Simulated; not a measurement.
## N2 on Zr(0001), fcc start, 2x2 cell: work function, bands and core levels

Aim: how the adsorbate changes the work function, the valence spectrum and the core levels in N2 on Zr(0001), fcc start, 2x2 cell.

Calculated with an electronic-structure code; DFT, PBE, plane-wave PAW, default files, scalar-relativistic.

## (1) Starting point

The cell holds 4 atoms: 4 Zr. Its edges and angles: a = 3.230 Å, b = 3.230 Å, c = 22.755 Å, α = 90.0°, β = 90.0°, γ = 60.0°. It derives from Zr. Vacuum lies along c.

## (2) The clean face

The clean face is the reference for what the added atoms change.

Input file input.yaml:

```yaml
crystal:
  lattice:
    - [3.23, 0.0, 0.0]
    - [1.615, 2.7972620542, 0.0]
    - [0.0, 0.0, 22.755]
  atoms:
    - { symbol: Zr, position: [0.0, 0.0, 0.670402109] }
    - { symbol: Zr, position: [0.666666667, 0.666666667, 0.556800703] }
    - { symbol: Zr, position: [0.0, 0.0, 0.443199297] }
    - { symbol: Zr, position: [0.666666667, 0.666666667, 0.329597891] }
kpoints:
  mp_grid: { grid: [18, 18, 1] }
scf:
  occupations: { method: fermi_dirac, width: 0.05 }
  n_extra_bands: 12
hamiltonian:
  xc: pbe
  pseudopotentials: { kind: paw }
output:
  forces: true
  write_potential: true
  volumetric_format: []
  dos:
    projected: true
    de: 0.05
    e_range: [-30, 12]
    method: { smearing: { sigma: 0.1, scheme: gaussian } }
efield:
  axis: 3
  dipole_correction: true
relax:
  f_tol: 0.03
  max_steps: 50
  constraints: [{ sites: [2, 3] }]
```

Started as:

```sh
$ dft run input.yaml --threads 8 --pin off --max-ram 20480MiB --backend cpu --events-out ev --progress --plain --runs-dir out
```

Numbers of over 12 decimals in the logs are rounded to 6 here.

What it wrote:

```text
scf.n_extra_bands = 12 over 24 filled bands (N_el = 48.0): the run solves 36 bands
Engine: dft, aarch64-unknown-linux-gnu
Pseudopotentials: kind: paw
Pseudopotential: Zr, paw, valence charge 12, recommended cutoff 420 eV (normal), Zr.paw
Functional definition: PBE
  parameter kappa = 0.804
  parameter beta = 0.066725
  exchange = pbe_x(kappa = kappa, mu = beta*pi^2/3)
  correlation = pbe_c(beta = beta)
Crystal: 4 atoms, lattice volume = 205.595 Å³
Basis set: ecut = 420 eV, 4109 PW (Γ), exchange–correlation on 48×48×320 points (8 copies of the dense FFT grid, shifted against one another)
Bands: 36, of which v1, the nominal top of the filled ones, is band 24 counted from 1 (23 counted from 0)
Symmetry: 6 space group operations
k-points: 37 of 324 (time reversal used)
Non-local potential: Zr, projectors of the file, l = 0: 3, l = 1: 2, l = 2: 2, l = 3: 2
PAW form: soft (Blöchl's): semilocal exchange-correlation on the pseudo side does not see the compensation charge
PAW one-centre angular grid: Zr, 590 points (default); XC on 64 Gauss nodes
Initial density: superposition of atomic densities (neutral atoms: chi_scale 0, normalization atom), corrected by the library's trained network
Initial wavefunctions: pseudopotential atomic-orbital guess
Functional: x = pbe(κ = 0.804, μ = 0.219515), c = pbe(β = 0.066725)
SCF iter   1: F=—  HF=-16733.460048 eV  |F-HF|=—  |Δ(HF+E_count)|=         —  Δρ=5.03e-3  dr2=5.61e-1  ethr=1.77e-3  p=0.000 e·Å  D=6.24e-14 V/Å  ΔV_dip=-0.00 eV  dr2_dipole=1.52e-5  V_vac-E_F(+/−)=4.14/4.14 eV  ⟨swp⟩=5.5  Hψ=5623  notcnv=0  defer=12
efield: sawtooth ramp at fractional position 0.9500 (placed from the atoms, in the widest stretch of the axis that holds none; the zero of the levels goes with the place), width 0.1000; the density the first Hamiltonian is built on has a dipole p = 0.000 e·Å; the dipole correction subtracts the counter field D = 6.24e-14 V/Å, which shifts the + side's vacuum level by -0.00 eV against the − side's; the planar-averaged density in the ramp window peaks in size at 7.5e-5 e/Å³
preconditioner: auto → LDOS  [metal: Δε(μ)=0.020 eV  Ē_g=3.546 eV  σ=0.050 eV  W_gap=0.10  n_scr=14 (ndim 8)  ℏωp=10.4 eV  f_vac=0.462  D(μ)=7.38/eV (n_scr^D=72)  β→1.0]
SCF iter   2: F=—  HF=-16733.448030 eV  |F-HF|=—  |Δ(HF+E_count)|=   1.20e-2  Δρ=1.31e-3  dr2=9.06e-3  ethr=1.17e-3  p=0.000 e·Å  D=1.84e-5 V/Å  ΔV_dip=-0.00 eV  dr2_dipole=1.40e-5  V_vac-E_F(+/−)=4.16/4.16 eV  ⟨swp⟩=1.4  Hψ=1648  notcnv=0  defer=34
SCF iter   3: F=—  HF=-16733.448413 eV  |F-HF|=—  |Δ(HF+E_count)|=   3.83e-4  Δρ=4.71e-4  dr2=3.19e-3  ethr=1.89e-5  p=0.000 e·Å  D=2.74e-6 V/Å  ΔV_dip=-0.00 eV  dr2_dipole=2.43e-7  V_vac-E_F(+/−)=4.17/4.17 eV  ⟨swp⟩=2.4  Hψ=1897  notcnv=0  defer=76
SCF iter   4: F=—  HF=-16733.448494 eV  |F-HF|=—  |Δ(HF+E_count)|=   8.05e-5  Δρ=1.88e-4  dr2=2.17e-4  ethr=6.64e-6  p=-0.000 e·Å  D=-2.79e-6 V/Å  ΔV_dip=0.00 eV  dr2_dipole=1.57e-8  V_vac-E_F(+/−)=4.17/4.17 eV  ⟨swp⟩=1.0  Hψ=1254  notcnv=0  defer=76
iter 5 did not close the SCF: its close was put off for the readings that it lacked (scf_convergence_deferred on its scf_iter line)
SCF iter   5: F=-16733.448502 eV  HF=-16733.448500 eV  |F-HF|=1.80e-6  |Δ(HF+E_count)|=   6.88e-6  Δρ=6.21e-5  dr2=1.18e-5  ethr=4.51e-7  p=-0.000 e·Å  D=-1.94e-6 V/Å  ΔV_dip=0.00 eV  dr2_dipole=9.77e-9  V_vac-E_F(+/−)=4.17/4.17 eV  ⟨swp⟩=2.1  Hψ=1652  notcnv=0  defer=76
SCF iter   6: F=-16733.448506 eV  HF=-16733.448506 eV  |F-HF|=3.81e-7  |Δ(HF+E_count)|=   5.38e-6  Δρ=2.08e-5  dr2=1.88e-6  ethr=2.45e-8  p=-0.000 e·Å  D=-9.55e-7 V/Å  ΔV_dip=0.00 eV  dr2_dipole=1.60e-9  V_vac-E_F(+/−)=4.17/4.17 eV  ⟨swp⟩=12.5  Hψ=10880  notcnv=0
WARN: efield: at this solve's end the planar-averaged density reaches 1.23e-5 e/Å³ inside the ramp window [0.9061, 0.0939] (bound 1e-5 e/Å³); the window's nearer edge stands 5.36 Å from this solve's nearest atom along the axis. Its work functions, free energy, forces, stress, dipole, levels and responses can be off, and this figure does not tell by how much. A short vacuum, a low `basis.ecutwfc` or `basis.ecutrho_ratio` and negative occupations (`scf.occupations.method`) can put density there. See the manual's quickstart, § The vacuum guard
SCF 1 converged in 6 iterations: F = -16733.448506 eV  dr2 = 1.88e-6
  greatest PAW one-centre occupation: 0.996 electrons in one spin orbital (limit 2), on the Zr atom at site 3 (counted from 0), in its partial waves of l = 0
relax step   1: F+E_penalty+E_count = -16733.44850620 eV  Δ(F+E_penalty+E_count) = +0.000e0 eV  max|allowed force component| = 6.210e-1 eV/Å  Δτ_max = 0.0000 Å  (6 SCF iters, dr2 threshold 2.25e-5 eV, accepted)
Initial density: handed on by an earlier stage of this run
Initial wavefunctions: those handed on with the density
SCF iter   1: F=—  HF=-16733.588638 eV  |F-HF|=—  |Δ(HF+E_count)|=         —  Δρ=8.11e-3  dr2=1.67e0  ethr=3.10e-3  p=-0.000 e·Å  D=-1.32e-6 V/Å  ΔV_dip=0.00 eV  dr2_dipole=1.89e-1  V_vac-E_F(+/−)=4.16/4.16 eV  ⟨swp⟩=3.8  Hψ=3386  notcnv=0  defer=66
efield: sawtooth ramp at fractional position 0.9500 (handed on by an earlier solve), width 0.1000; the density the first Hamiltonian is built on has a dipole p = -0.000 e·Å; the dipole correction subtracts the counter field D = -1.32e-6 V/Å, which shifts the + side's vacuum level by +0.00 eV against the − side's; the planar-averaged density in the ramp window peaks in size at 1.3e-5 e/Å³
preconditioner: auto → LDOS  [metal: Δε(μ)=0.012 eV  Ē_g=3.621 eV  σ=0.050 eV  W_gap=0.06  n_scr=14 (ndim 8)  ℏωp=10.4 eV  f_vac=0.468  D(μ)=6.92/eV (n_scr^D=58)  β→1.0]
SCF iter   2: F=—  HF=-16733.496096 eV  |F-HF|=—  |Δ(HF+E_count)|=   9.25e-2  Δρ=4.90e-3  dr2=2.39e-1  ethr=3.10e-3  p=0.011 e·Å  D=1.01e-2 V/Å  ΔV_dip=-0.23 eV  dr2_dipole=4.12e-2  V_vac-E_F(+/−)=3.95/4.18 eV  ⟨swp⟩=2.1  Hψ=2208  notcnv=0  defer=74
SCF iter   3: F=—  HF=-16733.477907 eV  |F-HF|=—  |Δ(HF+E_count)|=   1.82e-2  Δρ=1.97e-3  dr2=5.40e-2  ethr=4.98e-4  p=0.005 e·Å  D=4.81e-3 V/Å  ΔV_dip=-0.11 eV  dr2_dipole=9.21e-3  V_vac-E_F(+/−)=4.08/4.19 eV  ⟨swp⟩=2.6  Hψ=2081  notcnv=0  defer=74
SCF iter   4: F=—  HF=-16733.472886 eV  |F-HF|=—  |Δ(HF+E_count)|=   5.02e-3  Δρ=4.36e-4  dr2=5.42e-3  ethr=1.13e-4  p=0.005 e·Å  D=4.41e-3 V/Å  ΔV_dip=-0.10 eV  dr2_dipole=2.12e-3  V_vac-E_F(+/−)=4.09/4.19 eV  ⟨swp⟩=2.3  Hψ=1855  notcnv=0  defer=74
[...]
SCF iter   3: F=—  HF=-16733.493828 eV  |F-HF|=—  |Δ(HF+E_count)|=   3.51e-3  Δρ=7.23e-4  dr2=4.08e-3  ethr=1.16e-4  p=0.001 e·Å  D=1.27e-3 V/Å  ΔV_dip=-0.03 eV  dr2_dipole=1.04e-4  V_vac-E_F(+/−)=4.16/4.19 eV  ⟨swp⟩=2.0  Hψ=1980  notcnv=0  defer=73
SCF iter   4: F=—  HF=-16733.493109 eV  |F-HF|=—  |Δ(HF+E_count)|=   7.20e-4  Δρ=2.02e-4  dr2=1.56e-4  ethr=8.51e-6  p=0.001 e·Å  D=8.64e-4 V/Å  ΔV_dip=-0.02 eV  dr2_dipole=3.19e-5  V_vac-E_F(+/−)=4.17/4.19 eV  ⟨swp⟩=2.1  Hψ=1970  notcnv=0  defer=75
SCF iter   5: F=-16733.493143 eV  HF=-16733.493151 eV  |F-HF|=8.34e-6  |Δ(HF+E_count)|=   4.28e-5  Δρ=6.62e-5  dr2=1.64e-5  ethr=3.68e-8  p=0.001 e·Å  D=6.28e-4 V/Å  ΔV_dip=-0.01 eV  dr2_dipole=1.21e-6  V_vac-E_F(+/−)=4.17/4.18 eV  ⟨swp⟩=14.5  Hψ=11632  notcnv=0
WARN: efield: at this solve's end the planar-averaged density reaches 1.04e-5 e/Å³ inside the ramp window [0.9048, 0.0927] (bound 1e-5 e/Å³); the window's nearer edge stands 5.39 Å from this solve's nearest atom along the axis. Its work functions, free energy, forces, stress, dipole, levels and responses can be off, and this figure does not tell by how much. A short vacuum, a low `basis.ecutwfc` or `basis.ecutrho_ratio` and negative occupations (`scf.occupations.method`) can put density there. See the manual's quickstart, § The vacuum guard
SCF 3 converged in 5 iterations: F = -16733.493143 eV  dr2 = 1.64e-5
relax step   3: F+E_penalty+E_count = -16733.49314299 eV  Δ(F+E_penalty+E_count) = -2.055e-2 eV  max|allowed force component| = 6.888e-2 eV/Å  Δτ_max = 0.0614 Å  (5 SCF iters, dr2 threshold 1.77e-5 eV, accepted)
SCF iter   1: F=—  HF=-16733.494418 eV  |F-HF|=—  |Δ(HF+E_count)|=         —  Δρ=6.57e-4  dr2=1.44e-2  ethr=2.00e-4  p=0.001 e·Å  D=6.28e-4 V/Å  ΔV_dip=-0.01 eV  dr2_dipole=3.05e-3  V_vac-E_F(+/−)=4.17/4.18 eV  ⟨swp⟩=2.2  Hψ=2245  notcnv=0  defer=72
efield: sawtooth ramp at fractional position 0.9488 (handed on by an earlier solve), width 0.1000; the density the first Hamiltonian is built on has a dipole p = 0.001 e·Å; the dipole correction subtracts the counter field D = 6.28e-4 V/Å, which shifts the + side's vacuum level by -0.01 eV against the − side's; the planar-averaged density in the ramp window peaks in size at 1.0e-5 e/Å³
preconditioner: auto → LDOS  [metal: Δε(μ)=0.013 eV  Ē_g=3.573 eV  σ=0.050 eV  W_gap=0.07  n_scr=14 (ndim 8)  ℏωp=10.4 eV  f_vac=0.465  D(μ)=7.40/eV (n_scr^D=72)  β→1.0]
SCF iter   2: F=—  HF=-16733.493860 eV  |F-HF|=—  |Δ(HF+E_count)|=   5.57e-4  Δρ=3.31e-4  dr2=9.55e-4  ethr=3.00e-5  p=0.001 e·Å  D=1.10e-3 V/Å  ΔV_dip=-0.02 eV  dr2_dipole=1.00e-6  V_vac-E_F(+/−)=4.16/4.18 eV  ⟨swp⟩=1.0  Hψ=1628  notcnv=0  defer=72
SCF iter   3: F=—  HF=-16733.493821 eV  |F-HF|=—  |Δ(HF+E_count)|=   3.93e-5  Δρ=1.34e-4  dr2=1.77e-4  ethr=1.99e-6  p=0.001 e·Å  D=8.84e-4 V/Å  ΔV_dip=-0.02 eV  dr2_dipole=2.48e-6  V_vac-E_F(+/−)=4.16/4.18 eV  ⟨swp⟩=2.1  Hψ=1839  notcnv=0  defer=72
SCF iter   4: F=—  HF=-16733.493797 eV  |F-HF|=—  |Δ(HF+E_count)|=   2.43e-5  Δρ=2.85e-5  dr2=8.63e-6  ethr=3.69e-7  p=0.001 e·Å  D=9.43e-4 V/Å  ΔV_dip=-0.02 eV  dr2_dipole=9.18e-7  V_vac-E_F(+/−)=4.16/4.18 eV  ⟨swp⟩=2.2  Hψ=1732  notcnv=0  defer=72
SCF iter   5: F=—  HF=-16733.493673 eV  |F-HF|=—  |Δ(HF+E_count)|=   1.24e-4  Δρ=8.75e-6  dr2=3.06e-7  ethr=1.80e-8  p=0.001 e·Å  D=9.68e-4 V/Å  ΔV_dip=-0.02 eV  dr2_dipole=4.28e-10  V_vac-E_F(+/−)=4.16/4.18 eV  ⟨swp⟩=1.7  Hψ=1507  notcnv=0  defer=72
SCF iter   6: F=-16733.493673 eV  HF=-16733.493673 eV  |F-HF|=4.25e-9  |Δ(HF+E_count)|=   9.12e-8  Δρ=2.43e-6  dr2=2.10e-8  ethr=2.08e-10  p=0.001 e·Å  D=9.75e-4 V/Å  ΔV_dip=-0.02 eV  dr2_dipole=1.40e-9  V_vac-E_F(+/−)=4.16/4.18 eV  ⟨swp⟩=12.7  Hψ=9098  notcnv=0
WARN: efield: at this solve's end the planar-averaged density reaches 1.02e-5 e/Å³ inside the ramp window [0.9048, 0.0927] (bound 1e-5 e/Å³); the window's nearer edge stands 5.39 Å from this solve's nearest atom along the axis. Its work functions, free energy, forces, stress, dipole, levels and responses can be off, and this figure does not tell by how much. A short vacuum, a low `basis.ecutwfc` or `basis.ecutrho_ratio` and negative occupations (`scf.occupations.method`) can put density there. See the manual's quickstart, § The vacuum guard
SCF 4 converged in 6 iterations: F = -16733.493673 eV  dr2 = 2.10e-8
relax step   4: F+E_penalty+E_count = -16733.49367286 eV  Δ(F+E_penalty+E_count) = -5.299e-4 eV  max|allowed force component| = 2.473e-2 eV/Å  Δτ_max = 0.0110 Å  (6 SCF iters, accepted)
NSCF: frozen V_eff on 37 k-points
the band table was solved once a step of the walk had ended and its energy, with any forces and stress, was formed, with the checks that follow a solve (6172 applications of the Hamiltonian). They found nothing against the state; the energy, forces and stress were not computed again (output.eigenvalues in the input reference)
WARN: The output density's exchange-correlation potential varies sharply where the density is thin. Do not read a vacuum level from v_tot or v_xc, or from such a field of the output density. On a cell that repeats whose density bears no net charge and no dipole along the vacuum's axis use v_es (v_loc + v_h of the components); under efield.dipole_correction with no amplitude use v_es + v_field, which holds any externa [...]
SCF converged after 6 iterations
Free energy (F): -16733.493673 eV
Harris-Foulkes:  -16733.493673 eV  (|F-HF|=4.25e-9)
Internal energy: -16733.434026 eV  (E = F + TS)
E sigma→0 (E₀):  -16733.463850 eV
Entropy (-TS):   -0.059646 eV (-14.912 meV/atom)
Fermi energy:    4.185520 eV
Dipole field:    D = 0.001024 V/Å  (p = 0.001164 e·Å, saw-weighted, corrected)
Work function:   Φ+ = 4.1589 eV   Φ− = 4.1823 eV
Levels:          The Fermi level and band energies are counted from a zero that moves with the ramp; work functions are not
Vacuum region:   at the solve's end the planar-averaged density reaches 1.02e-5 e/Å³ inside the ramp window [0.9048, 0.0927] (bound 1e-5 e/Å³)
--- Per-component energies (eV) ---
  E_band       = -857.750131
  E_kinetic    = 1325.804282
  E_local      = -29614.388515  (includes V_loc(G=0)·N_el)
  E_nonlocal   = 323.541958
  E_hartree    = 14094.151157
  E_xc         = -642.804208
  E_vxc        = -758.561520  (∫ρ·V_xc dr)
  E_paw        = -11816.647275  (= ΣΔE_a)
  E_vpaw       = -322.451349  (= ΣTr[D̂ρ^β])
  E_aug_tail   = 0.000098  (compensation charges beyond the density's cutoff)
  E_efield     = 0.000001  (sawtooth field / dipole correction)
  E_vefield    = -0.001701  (∫n·V_field dr)
  E_ewald      = 9596.908477
  E_smearing   = -0.059646  (= −TS)
  E_closure    = 0.000000  (closes the sum)
  Σ components = -16733.493673   (vs F -16733.493673, Δ=0.00e0)
--- Forces (eV/Å), atoms counted from 1 ---
  atom   1  Zr    -0.00000000     0.00000000     0.00304975
  atom   2  Zr     0.00000000     0.00000000    -0.02472945
  atom   3  Zr     0.00000000     0.00000000    -0.50665539
  atom   4  Zr    -0.00000000    -0.00000000     0.52829765
  max |Σ_I F_I| component: 3.74e-5 eV/Å
--- Band table (eV; the first three rows and the last of 37) ---
  k-point 0: bands = [... 20 lower, 3.9329, 4.2358, 4.7262, 4.8150, 4.9547, 4.9547, 5.0520, 5.0520, ... 8 higher]
  k-point 1: bands = [... 20 lower, 3.8918, 4.2370, 4.6202, 4.6880, 4.9041, 5.0092, 5.0217, 5.1219, ... 8 higher]
  k-point 2: bands = [... 20 lower, 3.7568, 4.1526, 4.3788, 4.4838, 4.6935, 4.8426, 5.1105, 5.2078, ... 8 higher]
  k-point 36: bands = [... 20 lower, 3.1487, 3.3630, 3.4368, 4.2308, 4.2468, 4.2951, 4.3473, 4.4526, ... 8 higher]
--- Relaxed structure (4 steps of the walk, 4 accepted, 0 SCFs on fresh bases) ---
  F+E_penalty+E_count = -16733.49367286 eV   max|allowed force component| = 2.473e-2 eV/Å
  atoms:
    - { symbol: Zr, position: [7.25988054477476e-19, 0, 0.667617] }
    - { symbol: Zr, position: [0.666667, 0.666667, 0.560772] }
    - { symbol: Zr, position: [0.0, 0.0, 0.443199] }
    - { symbol: Zr, position: [0.666667, 0.666667, 0.329598] }
```

Wall time 13 s (8 threads of Arm Neoverse V1, shared host); peak memory 0.77 GiB.

Relaxation path:

| step | energy less that of the first step (eV) | largest force component (eV/Å) |
| --- | --- | --- |
| 1 | 0.0000 | 0.6210 |
| 2 | -0.0241 | 0.5316 |
| 3 | -0.0446 | 0.0689 |
| 4 | -0.0452 | 0.0247 |

Forces are held to the 6 operations that the run works with; a distortion that breaks them can't arise in this run.

The atoms that moved most (Å):

| atom | dx | dy | dz | length |
| --- | --- | --- | --- | --- |
| Zr2 | 0.000 | 0.000 | 0.090 | 0.090 |
| Zr1 | 0.000 | 0.000 | -0.063 | 0.063 |

Final coordinates:

```cif
data_structure
_symmetry_space_group_name_H-M 'P 1'
_symmetry_Int_Tables_number 1
_cell_length_a 3.2300
_cell_length_b 3.2300
_cell_length_c 22.7550
_cell_angle_alpha 90.000
_cell_angle_beta 90.000
_cell_angle_gamma 60.000
_cell_volume 205.59
loop_
_atom_site_label
_atom_site_type_symbol
_atom_site_fract_x
_atom_site_fract_y
_atom_site_fract_z
_atom_site_occupancy
Zr1 Zr 0.00000 0.00000 0.66762 1
Zr2 Zr 0.66667 0.66667 0.56077 1
Zr3 Zr 0.00000 0.00000 0.44320 1
Zr4 Zr 0.66667 0.66667 0.32960 1
```

Numbers from this step:

```yaml
free_energy: -16733.4937 eV
energy_at_zero_smearing: -16733.4638 eV
smearing_term_ts: 0.05965 eV
fermi_energy: 4.186 eV
symmetry_operations: 6
zero_of_energy: Fermi level
share_of_occupied_states_in_no_projected_shell: 0.0069 of the occupied states in the window
dos_at_the_fermi_level: 7.377 states/eV/cell
work_function_upper_face: 4.159 eV
work_function_lower_face: 4.181 eV
```

The planar mean, electrostatic potential oscillates, so the rows of the table below give means over windows of 1 Å about each position, cut where the curve ends. Its maxima inside the range that stand out by 2 % of the span (Å: eV): 8.8: -0.0689, 11.4: 0.223, 13.9: -1.02. Its minima: 7.5: -18.1, 10.1: -17.9, 12.8: -17.8, 15.2: -18.1.

From the Fermi level. Planar mean, electrostatic potential against z; means over each step:

| z (Å) | planar mean, electrostatic potential (eV) |
| --- | --- |
| 0 | 4.17 |
| 1 | 4.18 |
| 2 | 4.18 |
| 3 | 4.18 |
| 4 | 4.15 |
| 5 | 3.85 |
| 6 | 1.57 |
| 7 | -10.9 |
| 8 | -10.5 |
| 9 | -2.32 |
| 10 | -15.2 |
| 11 | -3.98 |
| 12 | -6.20 |
| 13 | -14.0 |
| 14 | -2.70 |
| 15 | -14.7 |
| 16 | -5.74 |
| 17 | 2.77 |
| 18 | 3.99 |
| 19 | 4.14 |
| 20 | 4.16 |
| 21 | 4.16 |
| 22 | 4.16 |

The spectra weight each projected shell by its atomic cross section (Dirac–Hartree–Slater) and angular factor, for linear light with the analyser at 0° from the polarisation. Broadening, on top of any smearing of the DOS itself: a Gaussian of 0.3 eV and a Lorentzian of 0.1 eV plus 0.08 times the binding energy (full widths), Fermi edge at 20 K. Each atom is damped by exp[−depth/(λ cos θ)], θ = 45° from the normal, λ from the universal curve. Curves are cut 10 eV under the photon energy, above any shell that the free atom's threshold puts out of reach, or at the lower edge of the window: 11.2 eV at 21.2 eV, 29.1 eV at 150 eV, 29.1 eV at 1253.6 eV, 29.1 eV at 1486.7 eV and 29.1 eV at 8047.8 eV. Dipole terms alone, which is rough above 3 keV; no background, satellites or final-state effects.

Share of each shell in the spectrum's area (%), by photon energy:

| shell | 21.2 eV | 150 eV | 1253.6 eV | 1486.7 eV | 8047.8 eV |
| --- | --- | --- | --- | --- | --- |
| Zr 5s | 0.3 | 3.4 | 1.4 | 1.5 | 4.6 |
| Zr 4p | 0.0 | 66.9 | 86.5 | 88.2 | 93.5 |
| Zr 4d | 99.5 | 29.7 | 11.9 | 10.2 | 1.8 |

Cross sections used, in Mb an electron:

| shell | 21.2 eV | 150 eV | 1253.6 eV | 1486.7 eV | 8047.8 eV |
| --- | --- | --- | --- | --- | --- |
| Zr 5s | 0.033 | 0.0092 | 3.0e-4 | 2.2e-4 | 7.7e-6 |
| Zr 4p | - | 0.056 | 0.0033 | 0.0024 | 3.5e-5 |
| Zr 4d | 5.5 | 0.047 | 9.3e-4 | 5.6e-4 | 1.5e-6 |

At the Fermi level the DOS is 7.38 states/eV a cell, and on the broadened curves Zr 4d holds 86 % of the total there.

[end of part 1 of 4]

[Logs are printed without paths, hosts, clocks, repeated set-up lines and the standing remarks that a program may print on its own settings, such as how far it seeks lower states.]

[Hosts, paths, dates, database ids (printed as entryN), source tags and the programs' standing remarks are cut or masked in the printed files.]

[Maps of the electrostatic potential energy from the program leave out the sawtooth potential of an applied field or a dipole correction, so their vacuum need not be flat; work functions include it.]
